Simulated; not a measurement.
# Decaying states in the gap of LuAsO3

A new crystal, LuAsO3: structure, gap and complex bands. It is built by putting As for Bi in the LuBiO3 structure of space group R3c, with the volume rescaled by atomic radii. The parent structure comes from the Materials Project.

Calculated with an electronic-structure code; r2SCAN DFT, plane waves, PAW files, in the first sound run; inputs show where later runs differ.

Most raw output is cut from this account.

The structure was built from a prototype and need not be the compound's stable phase.

## Step 1: Set-up

Symmetry: R3c, No. 161, trigonal system. The conventional cell has a = 5.719 Å, b = 5.719 Å, c = 14.438 Å, α = 90.00°, β = 90.00°, γ = 120.00°. Nearest to Lu lie 6 O at 2.11 to 2.21 Å. Nearest to As lie 3 O at 2.26 Å. O has 2 Lu at 2.11 to 2.21 Å and 1 As at 2.26 Å nearest. It derives from LuBiO3. As for Bi in the LuBiO3 structure of space group R3c. Farther neighbours and most contacts between anions are not listed.

## Step 2: Cell and atoms at rest

The substituted atoms don't fit the parent's cell, so cell and atoms relax together. A small smearing keeps the run stable in case the gap closes on the way.

The input, input.yaml:

```yaml
crystal:
  lattice:
    - [2.8595036497, 1.6509352019, 4.812560762]
    - [-2.8595036497, 1.6509352019, 4.812560762]
    - [0.0, -3.3018704038, 4.812560762]
  atoms:
    - { symbol: Lu, position: [0.778481, 0.778481, 0.778481] }
    - { symbol: Lu, position: [0.278481, 0.278481, 0.278481] }
    - { symbol: As, position: [0.993126, 0.993126, 0.993126] }
    - { symbol: As, position: [0.493126, 0.493126, 0.493126] }
    - { symbol: O, position: [0.92957, 0.137795, 0.582618] }
    - { symbol: O, position: [0.42957, 0.082618, 0.637795] }
    - { symbol: O, position: [0.637795, 0.42957, 0.082618] }
    - { symbol: O, position: [0.582618, 0.92957, 0.137795] }
    - { symbol: O, position: [0.137795, 0.582618, 0.92957] }
    - { symbol: O, position: [0.082618, 0.637795, 0.42957] }
kpoints:
  mp_grid: { grid: [6, 6, 6] }
scf:
  occupations: { method: gaussian, width: 0.03 }
hamiltonian:
  xc: r2scan
output:
  forces: true
  stress: true
relax:
  f_tol: 0.02
  max_steps: 60
  cell: {}
```

Launch:

```bash
$ dft run input.yaml --threads 2 --pin off --max-ram 4096MiB --backend cpu --events-out ev --progress --plain --runs-dir out
```

The job ended after 9.3 min (2 threads of Arm Neoverse V1, shared host; peak memory 1 GiB; 18 min of CPU time).

Step by step:

| step | energy less that of the first step (eV) | largest force component (eV/Å) | pressure (GPa) | volume (Å³) |
| --- | --- | --- | --- | --- |
| 1 | 0.0000 | 2.7348 | -1.73 | 136.32 |
| 2 | -1.5435 | 1.4295 | -2.20 | 135.65 |
| 3 | -2.7807 | 1.0081 | 6.58 | 135.74 |
| 4 | -3.4140 | 1.0544 | 1.09 | 146.20 |
| 5 | -3.4314 | 3.2944 | -8.67 | 155.89 |
| 6 | -4.4035 | 0.8270 | -1.25 | 160.16 |
| 7 | -4.5596 | 0.2519 | -1.28 | 165.24 |
| 8 | -4.5778 | 0.0386 | 0.37 | 163.19 |
| 9 | -4.5793 | 0.0288 | 0.06 | 164.28 |
| 10 | -4.5792 | 0.0410 | -0.15 | 164.45 |
| 11 | -4.5795 | 0.0060 | 0.01 | 164.30 |
| 12* | -4.5978 | 0.0073 | 0.11 | 164.30 |
| 13 | -4.5979 | 0.0013 | 0.02 | 164.54 |
| 14* | -4.5980 | 0.0014 | 0.01 | 164.54 |

Relaxation steps marked * repeat the geometry before them on a plane-wave basis chosen anew for their cell, so energy and pressure can jump there. Relaxation step 10 was tried and not accepted.

Forces are held to the 6 operations that the run works with; a distortion that breaks them can't arise in this run.

| cell as run | before | after | change |
| --- | --- | --- | --- |
| a (Å) | 5.836 | 6.344 | +8.7 % |
| b (Å) | 5.836 | 6.344 | +8.7 % |
| c (Å) | 5.836 | 6.344 | +8.7 % |
| α (°) | 58.67 | 56.17 | -4.3 % |
| β (°) | 58.67 | 56.17 | -4.3 % |
| γ (°) | 58.67 | 56.17 | -4.3 % |
| volume (Å³/atom) | 13.63 | 16.45 | +20.7 % |

The atoms that moved most (Å, as changes of fractional coordinates times the final cell):

| atom | dx | dy | dz | length |
| --- | --- | --- | --- | --- |
| O6 | 0.247 | 0.575 | 0.176 | 0.650 |
| O9 | -0.375 | -0.501 | 0.176 | 0.650 |
| O8 | -0.247 | 0.575 | 0.176 | 0.650 |
| O7 | -0.622 | -0.074 | 0.176 | 0.650 |
| O5 | 0.622 | -0.074 | 0.176 | 0.650 |
| O10 | 0.375 | -0.501 | 0.176 | 0.650 |
| As3 | 0.000 | 0.000 | -0.557 | 0.557 |
| As4 | 0.000 | 0.000 | -0.557 | 0.557 |

This step gave:

```
free energy  : -42638.1131 eV
Fermi energy : 8.697 eV
pressure     : 0.01497 GPa
```

The largest force component on a free atom ends at 0.0014 eV/Å.

## Step 3: The bulk crystal and its band edges

The energy window and the wavevectors of the next steps follow from the band edges, so these are searched first, off the mesh as well.

The input, input.yaml:

```yaml
crystal:
  lattice:
    - [2.9866079534, 1.7243189059, 5.3251889804]
    - [-2.9866079534, 1.7243189059, 5.3251889804]
    - [0.0, -3.4486378117, 5.3251889804]
  atoms:
    - { symbol: Lu, position: [0.7803516127, 0.7803516127, 0.7803516127] }
    - { symbol: Lu, position: [0.2803516127, 0.2803516127, 0.2803516127] }
    - { symbol: As, position: [0.9582784715, 0.9582784715, 0.9582784715] }
    - { symbol: As, position: [0.4582784715, 0.4582784715, 0.4582784715] }
    - { symbol: O, position: [1.0374626269, 0.0375650806, 0.6079322084] }
    - { symbol: O, position: [0.5374626269, 0.1079322084, 0.5375650806] }
    - { symbol: O, position: [0.5375650806, 0.5374626269, 0.1079322084] }
    - { symbol: O, position: [0.6079322084, 1.0374626269, 0.0375650806] }
    - { symbol: O, position: [0.0375650806, 0.6079322084, 1.0374626269] }
    - { symbol: O, position: [0.1079322084, 0.5375650806, 0.5374626269] }
kpoints:
  mp_grid: { grid: [6, 6, 6] }
  band_path: { path: [VBM, CBM], npoints: 30 }
scf:
  occupations: { method: fixed }
hamiltonian:
  xc: r2scan
output:
  eigenvalues: true
  write_potential: true
  write_density: true
  volumetric_format: npy
```

It took 3 min on 2 threads; peak memory 0.98 GiB; 5.9 min of CPU time.

Numbers from this step:

```yaml
fermi_energy: 6.387 eV
gap_on_the_k_mesh: 4.620 eV
gap_on_path: 4.619 eV, by band count; negative where bands overlap
direct_gap_on_path: 4.778 eV
edge_places_on_path: 0, 1.005 1/A along the path
```

The electronic bands at the labelled points (eV, zero at the Fermi level (highest filled level under fixed occupations); v1 is the highest filled band, c1 the lowest empty one):

| point | v4 | v3 | v2 | v1 | c1 | c2 | c3 | c4 |
| --- | --- | --- | --- | --- | --- | --- | --- | --- |
| VBM | -0.75 | -0.70 | -0.05 | 0.00 | 5.19 | 5.26 | 6.30 | 6.33 |
| halfway | -0.66 | -0.44 | -0.12 | -0.06 | 5.20 | 5.60 | 5.99 | 6.56 |
| CBM | -0.58 | -0.57 | -0.22 | -0.16 | 4.62 | 5.82 | 6.16 | 6.35 |

The searched edges give 4.62 eV, as on the mesh.

## Step 4: Complex bands, plane (101)

This step: r2SCAN DFT, plane waves, PAW files; complex bands by layer matching along the plane's normal.

The same crystal is laid in a cell whose first two vectors span the (101) plane (indices of the standard conventional cell, whose axes can be ordered otherwise than in the bulk input). At fixed energy and wavevector in the plane the solver finds all kz, real and complex. A few wavevectors are listed, (0, 0) and (-0.5, 0) in units of the plane's reciprocal vectors; the slowest state needn't be among them.

The input, input.yaml:

```yaml
crystal:
  lattice:
    - [6.344347124, 0.0, 0.0]
    - [2.81189755, 5.269965886, 0.0]
    - [2.81189755, 1.884810361, 4.921385002]
  atoms:
    - { symbol: Lu, position: [0.3410548381, 0.2196483873, 0.2196483873] }
    - { symbol: Lu, position: [0.8410548381, 0.7196483873, 0.7196483873] }
    - { symbol: As, position: [0.8748354145, 0.0417215285, 0.0417215285] }
    - { symbol: As, position: [0.3748354145, 0.5417215285, 0.5417215285] }
    - { symbol: O, position: [0.6829599159, 0.9624349194, 0.3920677916] }
    - { symbol: O, position: [0.1829599159, 0.8920677916, 0.4624349194] }
    - { symbol: O, position: [0.1829599159, 0.4625373731, 0.8920677916] }
    - { symbol: O, position: [0.6829599159, 0.9625373731, 0.9624349194] }
    - { symbol: O, position: [0.6829599159, 0.3920677916, 0.9625373731] }
    - { symbol: O, position: [0.1829599159, 0.4624349194, 0.4625373731] }
kpoints:
  mp_grid: { grid: [6, 6, 6] }
scf:
  occupations: { method: fixed }
hamiltonian:
  xc: r2scan
output:
  eigenvalues: true
  transmission:
    leads: [[0, 0]]
    kpoints: [[0.0, 0.0], [-0.5, 0.0]]
    e_range: [-1.0, 5.62]
    de: 0.13
```

Wall time 3.3 min (2 threads); peak memory 1.6 GiB.

This step gave:

```yaml
level_to_which_the_leads_are_filled: 2.310 eV from the Fermi level
decay_constant_at_the_filling_level_zone_centre: 0.5924 Å⁻¹
decay_constant_at_the_filling_level_slowest_listed_point: 0.5924 Å⁻¹
```

K parallel (0, 0); values up to 1.5 1/Å, a degenerate pair printed once or twice; energies at which all values exceed this have no row. Table of Im kz of the slowest decaying states by energy, zero at the highest filled level on the SCF mesh:

| energy (eV) | decay 1 (Å⁻¹) | decay 2 (Å⁻¹) | decay 3 (Å⁻¹) | decay 4 (Å⁻¹) |
| --- | --- | --- | --- | --- |
| -1.00 | 0.274 | 0.324 | 0.406 | 0.412 |
| -0.74 | 0.198 | 0.227 | 0.413 | 0.555 |
| -0.35 | 0.158 | 0.387 | 0.513 | 0.676 |
| 0.04 | 0.168 | 0.221 | 0.458 | 0.580 |
| 0.30 | 0.342 | 0.386 | 0.521 | 0.614 |
| 0.56 | 0.432 | 0.479 | 0.568 | 0.641 |
| 0.95 | 0.509 | 0.570 | 0.619 | 0.674 |
| 1.34 | 0.551 | 0.630 | 0.656 | 0.699 |
| 1.60 | 0.568 | 0.661 | 0.675 | 0.713 |
| 1.86 | 0.581 | 0.685 | 0.691 | 0.724 |
| 2.25 | 0.592 | 0.710 | 0.712 | 0.731 |
| 2.64 | 0.597 | 0.715 | 0.724 | 0.731 |
| 2.90 | 0.596 | 0.703 | 0.732 | 0.739 |
| 3.16 | 0.593 | 0.690 | 0.703 | 0.746 |
| 3.55 | 0.581 | 0.643 | 0.671 | 0.743 |
| 3.94 | 0.562 | 0.593 | 0.668 | 0.681 |
| 4.20 | 0.543 | 0.555 | 0.612 | 0.685 |
| 4.46 | 0.457 | 0.511 | 0.617 | 0.682 |
| 4.85 | 0.301 | 0.424 | 0.619 | 0.670 |
| 5.24 | 0.281 | 0.599 | 0.638 | 0.651 |
| 5.50 | 0.0454 | 0.577 | 0.589 | 0.635 |

K parallel (-0.5, 0); values up to 1.5 1/Å, a degenerate pair printed once or twice; energies at which all values exceed this have no row. Im kz of the slowest decaying states against energy, zero at the highest filled level on the SCF mesh:

| energy (eV) | decay 1 (Å⁻¹) | decay 2 (Å⁻¹) | decay 3 (Å⁻¹) | decay 4 (Å⁻¹) |
| --- | --- | --- | --- | --- |
| -1.000 | 0.230 | 0.315 | 0.362 | 0.404 |
| -0.480 | 0.319 | 0.359 | 0.533 | 0.594 |
| 0.040 | 0.319 | 0.428 | 0.534 | 0.608 |
| 0.560 | 0.470 | 0.641 | 0.653 | 0.661 |
| 0.950 | 0.530 | 0.664 | 0.696 | 0.700 |
| 1.470 | 0.581 | 0.660 | 0.730 | 0.740 |
| 1.990 | 0.610 | 0.647 | 0.678 | 0.766 |
| 2.510 | 0.618 | 0.624 | 0.625 | 0.782 |
| 3.030 | 0.548 | 0.593 | 0.629 | 0.791 |
| 3.550 | 0.461 | 0.551 | 0.621 | 0.796 |
| 3.940 | 0.375 | 0.512 | 0.608 | 0.797 |
| 4.460 | 0.188 | 0.444 | 0.578 | 0.771 |
| 4.980 | 0.349 | 0.526 | 0.705 | 0.723 |
| 5.500 | 0.165 | 0.421 | 0.620 | 0.663 |

At the listed wavevectors the last open channel is at -0.09 eV and the next at +4.72 eV on the grid. At +2.25 eV, the grid energy nearest the filling level (the middle of the gap on the SCF mesh), the slowest state at the listed wavevectors decays with κ = 0.592 Å⁻¹, its amplitude falling by e over 1.7 Å. Through 1 nm of this crystal that state's transmission falls by exp(−2 × 0.592 Å⁻¹ × 10 Å) = 7.2e-6.

## Step 5: Decay over the two-dimensional zone

The listed points could miss the slowest state, so one energy near mid-gap is solved on a mesh of 8×8.

input.yaml: that of step 4 with these lines changed.

```diff
@@ -24,6 +24,2 @@
   eigenvalues: true
-  transmission:
-    leads: [[0, 0]]
-    kpoints: [[0.0, 0.0], [-0.5, 0.0]]
-    e_range: [-1.0, 5.62]
-    de: 0.13
+  transmission: { leads: [[0, 0]], kmesh: [8, 8], e_range: [2.31, 2.32], de: 0.05 }
```

Run time: 2.9 min. Hardware: 2 threads; peak memory 1.6 GiB.

Numbers from this step:

```yaml
least_decay_constant_on_the_mesh: 0.5826 Å⁻¹
```

Slowest decay constant (1/Å; 0 where a channel is open) over k1 and k2. At 2.3100 eV from the Fermi level.

Values, 8 rows by 8 columns:
```
0.594 0.603 0.603 0.594 0.602 0.625 0.625 0.602
0.623 0.624 0.623 0.628 0.650 0.658 0.650 0.628
0.625 0.625 0.622 0.632 0.613 0.613 0.632 0.622
0.621 0.607 0.611 0.604 0.594 0.604 0.611 0.607
0.625 0.622 0.632 0.613 0.613 0.632 0.622 0.625
0.623 0.628 0.650 0.658 0.650 0.628 0.623 0.624
0.594 0.602 0.625 0.625 0.602 0.594 0.603 0.603
0.583 0.592 0.605 0.592 0.583 0.592 0.605 0.592
```
Columns: k1 (b1) from -0.5 to 0.375; rows upwards: k2 (b2) from -0.5 to 0.375.

The least value on the mesh is 0.583 Å⁻¹ at +2.31 eV. At that energy the listed points give about 0.593 Å⁻¹ by interpolation, so the mesh holds no clearly slower state.

## Step 6: Complex bands, plane (001)

The same for the (001) plane, at (0, 0) and (-0.5, 0), to see how the decay depends on direction.

The input, input.yaml:

```yaml
crystal:
  lattice:
    - [5.973215907, 0.0, 0.0]
    - [2.986607953, 5.172956718, 0.0]
    - [2.986607953, -1.724318906, 5.32518898]
  atoms:
    - { symbol: Lu, position: [0.5607032254, 0.2196483873, 0.6589451619] }
    - { symbol: Lu, position: [0.5607032254, 0.7196483873, 0.1589451619] }
    - { symbol: As, position: [0.916556943, 0.0417215285, 0.1251645855] }
    - { symbol: As, position: [0.916556943, 0.5417215285, 0.6251645855] }
    - { symbol: O, position: [0.0750277075, 0.9624349194, 0.3170400841] }
    - { symbol: O, position: [0.6453948353, 0.8920677916, 0.8170400841] }
    - { symbol: O, position: [0.0750277075, 0.4625373731, 0.8170400841] }
    - { symbol: O, position: [0.6453948353, 0.9625373731, 0.3170400841] }
    - { symbol: O, position: [0.645497289, 0.3920677916, 0.3170400841] }
    - { symbol: O, position: [0.645497289, 0.4624349194, 0.8170400841] }
kpoints:
  mp_grid: { grid: [6, 6, 6] }
scf:
  occupations: { method: fixed }
hamiltonian:
  xc: r2scan
output:
  eigenvalues: true
  transmission:
    leads: [[0, 0]]
    kpoints: [[0.0, 0.0], [-0.5, 0.0]]
    e_range: [-1.0, 5.62]
    de: 0.17
```

Elapsed: 2.4 min, on 2 threads; peak memory 1.5 GiB.

Numbers from this step:

* decay constant at the filling level, zone centre: 0.5214 Å⁻¹
* decay constant at the filling level, slowest listed point: 0.5214 Å⁻¹

K parallel (0, 0); values up to 1.5 1/Å, a degenerate pair printed once or twice; energies at which all values exceed this have no row. Table of Im kz of the slowest decaying states by energy, zero at the highest filled level on the SCF mesh:

| energy (eV) | decay 1 (Å⁻¹) | decay 2 (Å⁻¹) | decay 3 (Å⁻¹) | decay 4 (Å⁻¹) |
| --- | --- | --- | --- | --- |
| -1.00 | 0.33 | 0.344 | 0.366 | 0.665 |
| -0.66 | 0.172 | 0.493 | 0.679 | 0.684 |
| -0.49 | 0.229 | 0.410 | 0.541 | 0.687 |
| -0.15 | 0.232 | 0.392 | 0.612 | 0.686 |
| 0.02 | 0.319 | 0.339 | 0.440 | 0.639 |
| 0.36 | 0.418 | 0.509 | 0.659 | 0.674 |
| 0.53 | 0.450 | 0.535 | 0.669 | 0.703 |
| 0.87 | 0.495 | 0.573 | 0.661 | 0.734 |
| 1.04 | 0.509 | 0.588 | 0.658 | 0.748 |
| 1.38 | 0.524 | 0.610 | 0.656 | 0.770 |
| 1.55 | 0.527 | 0.619 | 0.655 | 0.779 |
| 1.89 | 0.528 | 0.631 | 0.654 | 0.794 |
| 2.06 | 0.525 | 0.635 | 0.654 | 0.800 |
| 2.40 | 0.516 | 0.639 | 0.651 | 0.810 |
| 2.57 | 0.510 | 0.639 | 0.649 | 0.814 |
| 2.91 | 0.495 | 0.638 | 0.644 | 0.820 |
| 3.08 | 0.485 | 0.635 | 0.640 | 0.822 |
| 3.42 | 0.463 | 0.627 | 0.632 | 0.823 |
| 3.59 | 0.450 | 0.622 | 0.628 | 0.823 |
| 3.93 | 0.420 | 0.607 | 0.617 | 0.807 |
| 4.10 | 0.403 | 0.598 | 0.610 | 0.786 |
| 4.44 | 0.363 | 0.573 | 0.596 | 0.737 |
| 4.61 | 0.339 | 0.557 | 0.588 | 0.710 |
| 4.95 | 0.281 | 0.508 | 0.571 | 0.650 |
| 5.12 | 0.244 | 0.464 | 0.561 | 0.617 |
| 5.46 | 0.128 | 0.152 | 0.539 | 0.581 |

K parallel (-0.5, 0); values up to 1.5 1/Å, a degenerate pair printed once or twice; energies at which all values exceed this have no row. Im kz of the slowest decaying states against energy, zero at the highest filled level on the SCF mesh:

| energy (eV) | decay 1 (Å⁻¹) | decay 2 (Å⁻¹) | decay 3 (Å⁻¹) | decay 4 (Å⁻¹) |
| --- | --- | --- | --- | --- |
| -1.00 | 0.140 | 0.166 | 0.358 | 0.605 |
| -0.66 | 0.246 | 0.280 | 0.295 | 0.317 |
| -0.32 | 0.182 | 0.271 | 0.458 | 0.471 |
| 0.02 | 0.280 | 0.585 | 0.589 | 0.590 |
| 0.36 | 0.583 | 0.618 | 0.654 | 0.659 |
| 0.70 | 0.632 | 0.696 | 0.699 | 0.713 |
| 0.87 | 0.643 | 0.662 | 0.713 | 0.718 |
| 1.21 | 0.603 | 0.654 | 0.743 | 0.748 |
| 1.55 | 0.572 | 0.657 | 0.767 | 0.773 |
| 1.89 | 0.549 | 0.654 | 0.789 | 0.795 |
| 2.23 | 0.526 | 0.647 | 0.806 | 0.814 |
| 2.57 | 0.502 | 0.635 | 0.736 | 0.819 |
| 2.91 | 0.475 | 0.620 | 0.695 | 0.810 |
| 3.25 | 0.441 | 0.601 | 0.664 | 0.798 |
| 3.59 | 0.400 | 0.577 | 0.634 | 0.782 |
| 3.76 | 0.375 | 0.564 | 0.620 | 0.773 |
| 4.10 | 0.309 | 0.532 | 0.590 | 0.753 |
| 4.44 | 0.196 | 0.494 | 0.558 | 0.729 |
| 4.78 | 0.446 | 0.523 | 0.699 | 0.699 |
| 5.12 | 0.392 | 0.484 | 0.567 | 0.661 |
| 5.46 | 0.373 | 0.409 | 0.438 | 0.619 |

At the listed wavevectors the last open channel is at -0.15 eV and the next at +4.78 eV on the grid. At +2.23 eV, the grid energy nearest the filling level (the middle of the gap on the SCF mesh), the slowest state at the listed wavevectors decays with κ = 0.521 Å⁻¹, its amplitude falling by e over 1.9 Å; the first such run, plane (101), gave 0.592 Å⁻¹.

## Step 7: Band edges at another level, cutoff 420 eV

This step: PBEsol DFT, plane waves, PAW files.

The edges again with PBEsol, at the same atoms. Against that run the cutoff is 420 eV against 500.

The input, input.yaml:

```yaml
crystal:
  lattice:
    - [2.9866079534, 1.7243189059, 5.3251889804]
    - [-2.9866079534, 1.7243189059, 5.3251889804]
    - [0.0, -3.4486378117, 5.3251889804]
  atoms:
    - { symbol: Lu, position: [0.7803516127, 0.7803516127, 0.7803516127] }
    - { symbol: Lu, position: [0.2803516127, 0.2803516127, 0.2803516127] }
    - { symbol: As, position: [0.9582784715, 0.9582784715, 0.9582784715] }
    - { symbol: As, position: [0.4582784715, 0.4582784715, 0.4582784715] }
    - { symbol: O, position: [1.0374626269, 0.0375650806, 0.6079322084] }
    - { symbol: O, position: [0.5374626269, 0.1079322084, 0.5375650806] }
    - { symbol: O, position: [0.5375650806, 0.5374626269, 0.1079322084] }
    - { symbol: O, position: [0.6079322084, 1.0374626269, 0.0375650806] }
    - { symbol: O, position: [0.0375650806, 0.6079322084, 1.0374626269] }
    - { symbol: O, position: [0.1079322084, 0.5375650806, 0.5374626269] }
kpoints:
  mp_grid: { grid: [6, 6, 6] }
  band_path: { path: [VBM, CBM], npoints: 30 }
scf:
  occupations: { method: fixed }
hamiltonian:
  xc: pbesol
output:
  eigenvalues: true
```

Run time: 1.9 min. Hardware: 2 threads; peak memory 0.59 GiB; 3.7 min of CPU time.

This step gave:

```
free energy        : -42222.8125 eV
Fermi energy       : 6.628 eV
gap on the k-mesh  : 4.187 eV
gap on path        : 4.187 eV, by band count; negative where bands overlap
direct gap on path : 4.353 eV
```

Electronic bands along the path, in eV, zero at the Fermi level (highest filled level under fixed occupations); v1 is the highest filled band, c1 the lowest empty one:

| point | v4 | v3 | v2 | v1 | c1 | c2 | c3 | c4 |
| --- | --- | --- | --- | --- | --- | --- | --- | --- |
| VBM | -0.71 | -0.67 | -0.05 | 0.00 | 4.74 | 4.81 | 5.78 | 5.79 |
| halfway | -0.62 | -0.38 | -0.13 | -0.06 | 4.73 | 5.12 | 5.49 | 6.04 |
| CBM | -0.55 | -0.53 | -0.25 | -0.17 | 4.19 | 5.35 | 5.66 | 5.83 |

The searched edges give 4.19 eV, as on the mesh.

Between step 3 and this run (PBEsol and cutoff 420 eV) the value for the gap on the k-mesh moves from 4.62 eV to 4.19 eV.

(Part 1 of 2 ends here.)

[Logs are printed without paths, hosts, clocks, repeated set-up lines and the standing remarks that a program may print on its own settings, such as how far it seeks lower states.]

[Hosts, paths, dates, database ids (printed as entryN), source tags and the programs' standing remarks are cut or masked in the printed files.]

[New means built here by substitution; the compound itself may be known and measured.]
